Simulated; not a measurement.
# What ZnBr2 (model cell, started as fluorite) distorts into, part 2 of 4

Aim: this structure of ZnBr2 (model cell, started as fluorite) is to be tested for unstable modes, and one is followed downhill.

DFT PBE, scalar-relativistic, plane waves, PAW.

So far, highest frequency on the path or at a solved wavevector (cm⁻¹): step 2 (response at finite wavevector) 161. Also lowest frequency on the path (cm⁻¹): step 2 -145.

The structure was built from a prototype and need not be the compound's stable phase.

## Step 3: The mode frozen in, largest atomic shift 0 Å

The mode followed lies at q = (0, -0.5, -0.5) with frequency 145.5i cm⁻¹, the softest among the wavevectors solved. At small amplitude the distorted cell has space group no. 137 by a symmetry search on the positions. The undistorted cell that holds it gives the zero of energy on the same k mesh.

System of this step: ZnBr2 (model cell, started as fluorite). Symmetry: Fm-3m, No. 225, cubic system. Conventional cell: a = 6.759 Å, b = 6.759 Å, c = 6.759 Å, α = 90.00°, β = 90.00°, γ = 90.00°. Nearest to Zn lie 8 Br at 2.93 Å. Nearest to Br lie 4 Zn at 2.93 Å. Farther neighbours and most contacts between anions are not listed.

Contents of input.yaml:

```yaml
crystal:
  lattice:
    - [0.0, -3.3795944812, -3.3795944812]
    - [0.0, 3.3795944812, -3.3795944812]
    - [6.7591889624, 0.0, 0.0]
  atoms:
    - { symbol: Zn, position: [0.5, 0.5, 0.5] }
    - { symbol: Zn, position: [0.0, 0.0, 0.0] }
    - { symbol: Br, position: [0.0, 0.5, 0.75] }
    - { symbol: Br, position: [0.5, 0.0, 0.25] }
    - { symbol: Br, position: [0.0, 0.5, 0.25] }
    - { symbol: Br, position: [0.5, 0.0, 0.75] }
kpoints:
  mp_grid: { grid: [8, 8, 6] }
hamiltonian:
  xc: pbe
scf:
  occupations: { method: methfessel_paxton, width: 0.15 }
output:
  forces: true
  stress: true
  eigenvalues: true
```

Launch:

```bash
> dft run input.yaml --threads 4 --pin off --max-ram 7168MiB --backend cpu --events-out ev --progress --plain --runs-dir out
```

Numbers of over 12 decimals in the logs are rounded to 6 here.

The program printed:

```text
[...]
Crystal: 6 atoms, lattice volume = 154.402 Å³
Basis set: ecut = 420 eV, 2983 PW (Γ), exchange–correlation on 64×64×96 points (8 copies of the dense FFT grid, shifted against one another)
Bands: 32, of which v1, the nominal top of the filled ones, is band 26 counted from 1 (25 counted from 0)
Symmetry: 32 space group operations
[...]
k-points: 60 of 384
[...]
k-point 0: bands = [... 22 lower, 3.4239, 4.0788, 4.1990, 4.1990, 4.5143, 5.5301, 8.7183, 8.7183, ... 1 higher]
  k-point 1: bands = [... 22 lower, 3.4863, 4.1482, 4.1482, 4.2716, 4.6903, 5.5531, 8.6042, 8.9399, ... 1 higher]
  k-point 2: bands = [... 22 lower, 3.6385, 3.6807, 4.0118, 4.0118, 5.2709, 5.5922, 8.4455, 8.7977, ... 1 higher]
  k-point 59: bands = [... 22 lower, 4.3307, 4.3307, 4.3700, 4.3700, 6.2070, 6.2070, 10.3598, 10.3598, ... 1 higher]
[key lines of the parts left out:]
SCF converged after 7 iterations
Free energy (F): -17772.655462 eV
Fermi energy:    4.546455 eV
P = ⅓ Tr σ = 0.0047 GPa (0.047 kbar)
```

The job ended after 4 s (4 threads of Arm Neoverse V2, shared host; peak memory 0.57 GiB).

This step gave:

```yaml
pressure: 0.004725 GPa
energy_from_the_undistorted_cell: 0 meV/atom
```

The run ends at a pressure of 0.00 GPa.

## Step 4: The mode frozen in, largest atomic shift 0.6 Å

The atoms are moved along the unstable eigenvector, the largest shift by 0.6 Å, with the cell fixed.

input.yaml, the sections that differ from step 3:

```yaml
crystal:
  lattice:
    - [0.0, -3.3795944812, -3.3795944812]
    - [0.0, 3.3795944812, -3.3795944812]
    - [6.7591889624, 0.0, 0.0]
  atoms:
    - { symbol: Zn, position: [0.5, 0.5, 0.5] }
    - { symbol: Zn, position: [0.0, 0.0, 0.0] }
    - { symbol: Br, position: [0.0, 0.5, 0.8387680465] }
    - { symbol: Br, position: [0.5, 0.0, 0.1612319535] }
    - { symbol: Br, position: [0.0, 0.5, 0.3387680465] }
    - { symbol: Br, position: [0.5, 0.0, 0.6612319535] }
# kpoints, hamiltonian, scf, output: as in step 3
```

The program printed:

```text
[...]
Crystal: 6 atoms, lattice volume = 154.402 Å³
Basis set: ecut = 420 eV, 2983 PW (Γ), exchange–correlation on 64×64×96 points (8 copies of the dense FFT grid, shifted against one another)
Bands: 32, of which v1, the nominal top of the filled ones, is band 26 counted from 1 (25 counted from 0)
Symmetry: 16 space group operations
[...]
k-points: 60 of 384
[...]
k-point 0: bands = [... 22 lower, 3.2994, 3.4838, 3.4838, 4.2623, 4.7975, 5.3211, 8.5334, 9.6601, ... 2 higher]
  k-point 1: bands = [... 22 lower, 2.8429, 3.4991, 3.4991, 3.9840, 5.0522, 5.3511, 8.5030, 9.4255, ... 2 higher]
  k-point 2: bands = [... 22 lower, 2.7554, 3.3289, 3.5280, 3.5280, 5.3552, 5.4202, 8.4846, 8.9872, ... 2 higher]
  k-point 59: bands = [... 22 lower, 3.3173, 3.3173, 3.3706, 3.3706, 8.2356, 8.2356, 10.9688, 10.9688, ... 2 higher]
[key lines of the parts left out:]
SCF converged after 7 iterations
Free energy (F): -17774.167833 eV
Fermi energy:    4.581511 eV
P = ⅓ Tr σ = -0.3939 GPa (-3.939 kbar)
```

It took 4.9 s on 4 threads; peak memory 0.56 GiB.

This step gave:

| Quantity | Value |
| --- | --- |
| pressure | -0.3939 GPa |
| gap on the k-mesh | 0.5352 eV |
| energy from the undistorted cell | -251.9 meV/atom |

The energy, extrapolated to zero smearing, is -251.91 meV/atom against the undistorted cell.

The run ends at a pressure of -0.39 GPa, with forces up to 0.31 eV/Å.

## Step 5: Energy along the mode, all amplitudes (two of the runs are shown above)

An imaginary frequency means negative curvature, so the energy should fall and then rise again as anharmonic terms take over.

This step gave:

* depth at the lowest point sampled: 251.9 meV/atom
* largest atomic shift at that point: 0.6 Å

Energy from the parent against largest atomic shift:

```
largest atomic shift (Å)  energy from the parent (meV/atom)
                   0.000                                  0
                   0.040                              -3.26
                   0.080                              -12.6
                   0.140                              -35.8
                   0.220                              -77.3
                   0.320                               -135
                   0.450                               -202
                   0.600                               -252
```

Displacement at unit largest shift by atom:

```
atom  x (Å)  y (Å)  z (Å)  size
 Zn1   0.00   0.00   0.00  0.00
 Zn2   0.00   0.00   0.00  0.00
 Br3   1.00   0.00   0.00  1.00
 Br4  -1.00   0.00   0.00  1.00
 Br5   1.00   0.00   0.00  1.00
 Br6  -1.00   0.00   0.00  1.00
```

The lowest of the steps tried is the last one, at 0.6 Å, 252 meV/atom below the parent; the bottom of the well need not coincide with a step.

## Step 6: Relaxation from the frozen mode

Starting from the lowest point found, all atoms and the cell are let go, so that strain and other modes of the same symmetry can join in.

input.yaml: that of step 4 with these lines changed.

```diff
@@ -22 +22,6 @@
   eigenvalues: true
+relax:
+  adjacent_minimum: "off"
+  f_tol: 0.002
+  max_steps: 120
+  cell: { stress_tol: 0.03 }
```

The program printed:

```text
[...]
Crystal: 6 atoms, lattice volume = 154.402 Å³
Basis set: ecut = 420 eV, 2983 PW (Γ), exchange–correlation on 64×64×96 points (8 copies of the dense FFT grid, shifted against one another)
Bands: 32, of which v1, the nominal top of the filled ones, is band 26 counted from 1 (25 counted from 0)
Symmetry: 16 space group operations
[...]
k-points: 60 of 384
[...]
SCF iter   1: F=—  HF=-17774.166863 eV  |F-HF|=—  |Δ(HF+E_count)|=         —  Δρ=1.66e-3  dr2=2.97e-3  ethr=1.77e-3  ⟨swp⟩=8.6  Hψ=9480  notcnv=0
[...]
SCF iter   7: F=-17774.167833 eV  HF=-17774.167833 eV  |F-HF|=5.69e-8  |Δ(HF+E_count)|=   5.76e-7  S|Δr|=    0.00e0  Δρ=5.63e-6  dr2=6.62e-8  ethr=1.92e-10  ⟨swp⟩=9.5  Hψ=10163  notcnv=0
SCF 1 converged in 7 iterations: F = -17774.167833 eV  dr2 = 6.62e-8
[...]
relax step   1: F+E_penalty+E_count = -17774.16783287 eV  Δ(F+E_penalty+E_count) = +0.000e0 eV  max|allowed force component| = 3.121e-1 eV/Å  Δτ_max = 0.0000 Å  P = -0.394 GPa  Ω = 154.402 Å³  (7 SCF iters, dr2 threshold 1.00e-7 eV, accepted)
Crystal: 6 atoms, lattice volume = 155.836 Å³
Basis set: ecut = 420 eV, 3023 PW (Γ), exchange–correlation on 64×64×96 points (8 copies of the dense FFT grid, shifted against one another)
[...]
SCF iter   6: F=-17774.609952 eV  HF=-17774.609951 eV  |F-HF|=2.94e-7  |Δ(HF+E_count)|=   2.02e-6  S|Δr|=    0.00e0  Δρ=7.63e-6  dr2=1.52e-7  ethr=1.15e-9  ⟨swp⟩=7.6  Hψ=10266  notcnv=0
SCF 2 converged in 6 iterations: F = -17774.609952 eV  dr2 = 1.52e-7
relax step   2: F+E_penalty+E_count = -17774.60995177 eV  Δ(F+E_penalty+E_count) = -4.421e-1 eV  max|allowed force component| = 2.411e-1 eV/Å  Δτ_max = 0.0493 Å  P = -0.494 GPa  Ω = 155.836 Å³  energy of the carried Pulay correction = -3.209e-4 eV  (6 SCF iters, dr2 threshold 6.00e-7 eV, accepted)
Crystal: 6 atoms, lattice volume = 152.795 Å³
Basis set: ecut = 420 eV, 2977 PW (Γ), exchange–correlation on 64×64×96 points (8 copies of the dense FFT grid, shifted against one another)
[...]
SCF iter   6: F=-17774.946299 eV  HF=-17774.946299 eV  |F-HF|=6.20e-8  |Δ(HF+E_count)|=   9.42e-7  S|Δr|=    0.00e0  Δρ=1.10e-5  dr2=1.97e-7  ethr=1.15e-9  ⟨swp⟩=9.0  Hψ=11471  notcnv=0
SCF 3 converged in 6 iterations: F = -17774.946299 eV  dr2 = 1.97e-7
relax step   3: F+E_penalty+E_count = -17774.94629879 eV  Δ(F+E_penalty+E_count) = -3.363e-1 eV  max|allowed force component| = 9.400e-2 eV/Å  Δτ_max = 0.0829 Å  P = +1.580 GPa  Ω = 152.795 Å³  energy of the carried Pulay correction = +3.633e-4 eV  (6 SCF iters, dr2 threshold 6.00e-7 eV, accepted)
[... from here on, the SCF cycles and remarks between the steps are left out ...]
relax step   4: F+E_penalty+E_count = -17775.12937493 eV  Δ(F+E_penalty+E_count) = -1.831e-1 eV  max|allowed force component| = 8.133e-3 eV/Å  Δτ_max = 0.0095 Å  P = +1.046 GPa  Ω = 155.580 Å³  energy of the carried Pulay correction = -2.639e-4 eV  (6 SCF iters, dr2 threshold 6.00e-7 eV, accepted)
relax step   5: F+E_penalty+E_count = -17775.25219741 eV  Δ(F+E_penalty+E_count) = -1.228e-1 eV  max|allowed force component| = 2.481e-2 eV/Å  Δτ_max = 0.0177 Å  P = +0.494 GPa  Ω = 159.463 Å³  energy of the carried Pulay correction = -1.120e-3 eV  (6 SCF iters, dr2 threshold 6.00e-7 eV, accepted)
relax step   6: F+E_penalty+E_count = -17775.33569567 eV  Δ(F+E_penalty+E_count) = -8.350e-2 eV  max|allowed force component| = 4.098e-4 eV/Å  Δτ_max = 0.0015 Å  P = +0.193 GPa  Ω = 161.037 Å³  energy of the carried Pulay correction = -1.461e-3 eV  (5 SCF iters, dr2 threshold 6.00e-7 eV, accepted)
relax step   7: F+E_penalty+E_count = -17775.35859727 eV  Δ(F+E_penalty+E_count) = -2.290e-2 eV  max|allowed force component| = 3.280e-3 eV/Å  Δτ_max = 0.0038 Å  P = -0.128 GPa  Ω = 161.978 Å³  energy of the carried Pulay correction = -1.663e-3 eV  (5 SCF iters, dr2 threshold 6.00e-7 eV, accepted)
relax step   8: F+E_penalty+E_count = -17775.35906370 eV  Δ(F+E_penalty+E_count) = -4.664e-4 eV  max|allowed force component| = 2.630e-4 eV/Å  Δτ_max = 0.0015 Å  P = -0.000 GPa  Ω = 161.389 Å³  energy of the carried Pulay correction = -1.536e-3 eV  (5 SCF iters, dr2 threshold 6.47e-8 eV, accepted)
relax step   9: F+E_penalty+E_count = -17775.50037717 eV  Δ(F+E_penalty+E_count) = -1.413e-1 eV  max|allowed force component| = 2.270e-3 eV/Å  Δτ_max = 0.0000 Å  P = +1.084 GPa  Ω = 161.389 Å³  stress off target by 3.01e0 GPa  SCF on the basis re-selected at this cell (its energy is not comparable with the rows above)  (9 SCF iters)
relax step  10: F+E_penalty+E_count = -17775.61153931 eV  Δ(F+E_penalty+E_count) = -1.112e-1 eV  max|allowed force component| = 2.708e-3 eV/Å  Δτ_max = 0.0093 Å  P = +1.016 GPa  Ω = 163.568 Å³  energy of the carried Pulay correction = -4.563e-4 eV  (5 SCF iters, dr2 threshold 6.00e-7 eV, accepted)
relax step  11: F+E_penalty+E_count = -17775.71406876 eV  Δ(F+E_penalty+E_count) = -1.025e-1 eV  max|allowed force component| = 1.068e-2 eV/Å  Δτ_max = 0.0119 Å  P = +0.711 GPa  Ω = 166.758 Å³  energy of the carried Pulay correction = -1.185e-3 eV  (5 SCF iters, dr2 threshold 6.00e-7 eV, accepted)
relax step  12: F+E_penalty+E_count = -17775.80726475 eV  Δ(F+E_penalty+E_count) = -9.320e-2 eV  max|allowed force component| = 3.192e-4 eV/Å  Δτ_max = 0.0115 Å  P = +0.625 GPa  Ω = 168.940 Å³  energy of the carried Pulay correction = -1.650e-3 eV  (5 SCF iters, dr2 threshold 6.00e-7 eV, accepted)
relax step  13: F+E_penalty+E_count = -17775.88948058 eV  Δ(F+E_penalty+E_count) = -8.222e-2 eV  max|allowed force component| = 4.605e-2 eV/Å  Δτ_max = 0.0011 Å  P = +0.581 GPa  Ω = 169.469 Å³  energy of the carried Pulay correction = -1.673e-3 eV  (6 SCF iters, dr2 threshold 6.00e-7 eV, accepted)
relax step  14: F+E_penalty+E_count = -17775.95061740 eV  Δ(F+E_penalty+E_count) = -6.114e-2 eV  max|allowed force component| = 2.547e-2 eV/Å  Δτ_max = 0.0151 Å  P = +0.319 GPa  Ω = 172.147 Å³  energy of the carried Pulay correction = -2.271e-3 eV  (5 SCF iters, dr2 threshold 6.00e-7 eV, accepted)
relax step  15: F+E_penalty+E_count = -17775.98183595 eV  Δ(F+E_penalty+E_count) = -3.122e-2 eV  max|allowed force component| = 5.634e-3 eV/Å  Δτ_max = 0.0137 Å  P = +0.066 GPa  Ω = 174.202 Å³  energy of the carried Pulay correction = -2.704e-3 eV  (5 SCF iters, dr2 threshold 6.00e-7 eV, accepted)
relax step  16: F+E_penalty+E_count = -17775.98381507 eV  Δ(F+E_penalty+E_count) = -1.979e-3 eV  max|allowed force component| = 1.261e-3 eV/Å  Δτ_max = 0.0040 Å  P = -0.008 GPa  Ω = 174.643 Å³  energy of the carried Pulay correction = -2.783e-3 eV  (5 SCF iters, dr2 threshold 2.67e-7 eV, accepted)
relax step  17: F+E_penalty+E_count = -17775.98385252 eV  Δ(F+E_penalty+E_count) = -3.744e-5 eV  max|allowed force component| = 1.901e-3 eV/Å  Δτ_max = 0.0008 Å  P = -0.001 GPa  Ω = 174.538 Å³  energy of the carried Pulay correction = -2.757e-3 eV  (7 SCF iters, accepted)
relax step  18: F+E_penalty+E_count = -17776.05879092 eV  Δ(F+E_penalty+E_count) = -7.494e-2 eV  max|allowed force component| = 4.918e-3 eV/Å  Δτ_max = 0.0000 Å  P = +0.584 GPa  Ω = 174.538 Å³  stress off target by 1.63e0 GPa  SCF on the basis re-selected at this cell (its energy is not comparable with the rows above)  (9 SCF iters)
relax step  19: F+E_penalty+E_count = -17776.10600499 eV  Δ(F+E_penalty+E_count) = -4.721e-2 eV  max|allowed force component| = 4.152e-2 eV/Å  Δτ_max = 0.0133 Å  P = +0.247 GPa  Ω = 178.270 Å³  energy of the carried Pulay correction = -8.913e-4 eV  (6 SCF iters, dr2 threshold 6.00e-7 eV, accepted)
relax step  20: F+E_penalty+E_count = -17776.14159247 eV  Δ(F+E_penalty+E_count) = -3.559e-2 eV  max|allowed force component| = 2.281e-2 eV/Å  Δτ_max = 0.0212 Å  P = +0.363 GPa  Ω = 181.341 Å³  energy of the carried Pulay correction = -1.637e-3 eV  (6 SCF iters, dr2 threshold 6.00e-7 eV, accepted)
relax step  21: F+E_penalty+E_count = -17776.16524783 eV  Δ(F+E_penalty+E_count) = -2.366e-2 eV  max|allowed force component| = 4.794e-2 eV/Å  Δτ_max = 0.0053 Å  P = +0.206 GPa  Ω = 182.987 Å³  energy of the carried Pulay correction = -2.039e-3 eV  (5 SCF iters, dr2 threshold 6.00e-7 eV, accepted)
relax step  22: F+E_penalty+E_count = -17776.18095526 eV  Δ(F+E_penalty+E_count) = -1.571e-2 eV  max|allowed force component| = 3.684e-2 eV/Å  Δτ_max = 0.0198 Å  P = +0.090 GPa  Ω = 187.338 Å³  energy of the carried Pulay correction = -3.124e-3 eV  (6 SCF iters, dr2 threshold 5.92e-7 eV, accepted)
relax step  23: F+E_penalty+E_count = -17776.18608150 eV  Δ(F+E_penalty+E_count) = -5.126e-3 eV  max|allowed force component| = 9.768e-3 eV/Å  Δτ_max = 0.0240 Å  P = +0.053 GPa  Ω = 192.382 Å³  energy of the carried Pulay correction = -4.407e-3 eV  (7 SCF iters, dr2 threshold 9.74e-8 eV, accepted)
relax step  24: F+E_penalty+E_count = -17776.18606164 eV  Δ(F+E_penalty+E_count) = +1.985e-5 eV  max|allowed force component| = 3.201e-4 eV/Å  Δτ_max = 0.0002 Å  P = +0.000 GPa  Ω = 192.656 Å³  energy of the carried Pulay correction = -4.478e-3 eV  (5 SCF iters, dr2 threshold 7.29e-9 eV, accepted)
relax step  25: F+E_penalty+E_count = -17776.19879652 eV  Δ(F+E_penalty+E_count) = -1.273e-2 eV  max|allowed force component| = 2.222e-3 eV/Å  Δτ_max = 0.0000 Å  P = +0.089 GPa  Ω = 192.656 Å³  stress off target by 2.59e-1 GPa  SCF on the basis re-selected at this cell (its energy is not comparable with the rows above)  (7 SCF iters)
relax step  26: F+E_penalty+E_count = -17776.20360846 eV  Δ(F+E_penalty+E_count) = -4.812e-3 eV  max|allowed force component| = 9.033e-4 eV/Å  Δτ_max = 0.0143 Å  P = +0.079 GPa  Ω = 196.005 Å³  energy of the carried Pulay correction = -7.459e-4 eV  (6 SCF iters, dr2 threshold 1.68e-7 eV, accepted)
relax step  27: F+E_penalty+E_count = -17776.20622623 eV  Δ(F+E_penalty+E_count) = -2.618e-3 eV  max|allowed force component| = 7.486e-3 eV/Å  Δτ_max = 0.0190 Å  P = +0.061 GPa  Ω = 200.776 Å³  energy of the carried Pulay correction = -1.826e-3 eV  (7 SCF iters, dr2 threshold 6.81e-8 eV, accepted)
relax step  28: F+E_penalty+E_count = -17776.20648586 eV  Δ(F+E_penalty+E_count) = -2.596e-4 eV  max|allowed force component| = 3.702e-3 eV/Å  Δτ_max = 0.0134 Å  P = +0.028 GPa  Ω = 204.454 Å³  energy of the carried Pulay correction = -2.676e-3 eV  (7 SCF iters, dr2 threshold 2.96e-8 eV, accepted)
relax step  29: F+E_penalty+E_count = -17776.20627990 eV  Δ(F+E_penalty+E_count) = +2.060e-4 eV  max|allowed force component| = 5.886e-4 eV/Å  Δτ_max = 0.0040 Å  P = +0.004 GPa  Ω = 205.678 Å³  energy of the carried Pulay correction = -2.962e-3 eV  (7 SCF iters, dr2 threshold 3.03e-9 eV, accepted)
relax step  30: F+E_penalty+E_count = -17776.20624881 eV  Δ(F+E_penalty+E_count) = +3.109e-5 eV  max|allowed force component| = 1.747e-5 eV/Å  Δτ_max = 0.0004 Å  P = -0.000 GPa  Ω = 205.815 Å³  energy of the carried Pulay correction = -2.994e-3 eV  (7 SCF iters, accepted)
[...]
SCF iter   9: F=-17776.209152 eV  HF=-17776.209152 eV  |F-HF|=5.09e-11  |Δ(HF+E_count)|=  1.89e-10  S|Δr|=    0.00e0  Δρ=4.39e-8  dr2=7.33e-12  ethr=1.00e-12  ⟨swp⟩=6.2  Hψ=9737  notcnv=0
SCF 31 converged in 9 iterations: F = -17776.209152 eV  dr2 = 7.33e-12
relax step  31: F+E_penalty+E_count = -17776.20915172 eV  Δ(F+E_penalty+E_count) = -2.903e-3 eV  max|allowed force component| = 7.432e-4 eV/Å  Δτ_max = 0.0000 Å  P = -0.003 GPa  Ω = 205.815 Å³  stress off target by 6.58e-3 GPa  SCF on the basis re-selected at this cell (its energy is not comparable with the rows above)  (9 SCF iters)
[...]
SCF converged after 9 iterations
[...]
Free energy (F): -17776.209152 eV
[...]
Internal energy: -17776.209152 eV  (E = F + TS)
E sigma→0 (E₀):  -17776.209152 eV
Fermi energy:    2.304402 eV
[...]
--- Forces (eV/Å), atoms counted from 1 ---
  atom   1  Zn    -0.00000000     0.00000000     0.00000000
  atom   2  Zn     0.00000000    -0.00000000    -0.00000000
  atom   3  Br     0.00074318    -0.00000000     0.00000000
  atom   4  Br    -0.00074318     0.00000000     0.00000000
  atom   5  Br     0.00074318    -0.00000000    -0.00000000
  atom   6  Br    -0.00074318     0.00000000    -0.00000000
  max |Σ_I F_I| component: 8.47e-21 eV/Å
--- Stress (GPa, compression-positive) ---
        0.003848      -0.000000      -0.000000
       -0.000000      -0.006575      -0.000000
       -0.000000       0.000000      -0.006575
  P = ⅓ Tr σ = -0.0031 GPa (-0.031 kbar)
--- Band table (eV; the first three rows and the last of 60) ---
  k-point 0: bands = [... 22 lower, 0.6692, 0.6692, 0.7403, 0.7403, 3.8181, 4.6027, 5.8949, 5.9133, ... 2 higher]
  k-point 1: bands = [... 22 lower, 0.6725, 0.6725, 0.7372, 0.7372, 3.8689, 4.5457, 5.8990, 5.9168, ... 2 higher]
  k-point 2: bands = [... 22 lower, 0.6803, 0.6803, 0.7298, 0.7298, 4.0076, 4.3953, 5.9088, 5.9211, ... 2 higher]
  k-point 59: bands = [... 22 lower, -0.7110, -0.7110, -0.2658, -0.2658, 5.7825, 5.7825, 6.7397, 6.7397, ... 2 higher]
--- Relaxed structure (27 steps of the walk, 27 accepted, 4 SCFs on fresh bases) ---
  F+E_penalty+E_count = -17776.20915172 eV   max|allowed force component| = 7.432e-4 eV/Å   (the final SCF, on the basis selected at the relaxed cell)
  cell:  # Å, volume = 205.8150 Å³
    - [0, -2.769213, -2.769213]
    - [0, 2.769213, -2.769213]
    - [13.419436, 0, 0.0]
  atoms:
    - { symbol: Zn, position: [0.5, 0.5, 0.500000] }
    - { symbol: Zn, position: [0, 0, 0] }
    - { symbol: Br, position: [0.0, 0.5, 0.889741] }
    - { symbol: Br, position: [0.5, 0.0, 0.110259] }
    - { symbol: Br, position: [0.0, 0.5, 0.389741] }
    - { symbol: Br, position: [0.5, 0.0, 0.610259] }
```

It took 3.1 min on 4 threads; peak memory 0.7 GiB.

[end of part 2 of 4]

[Logs are printed without paths, hosts, clocks, repeated set-up lines and the standing remarks that a program may print on its own settings, such as how far it seeks lower states.]

[Hosts, paths, dates, database ids (printed as entryN), source tags and the programs' standing remarks are cut or masked in the printed files.]
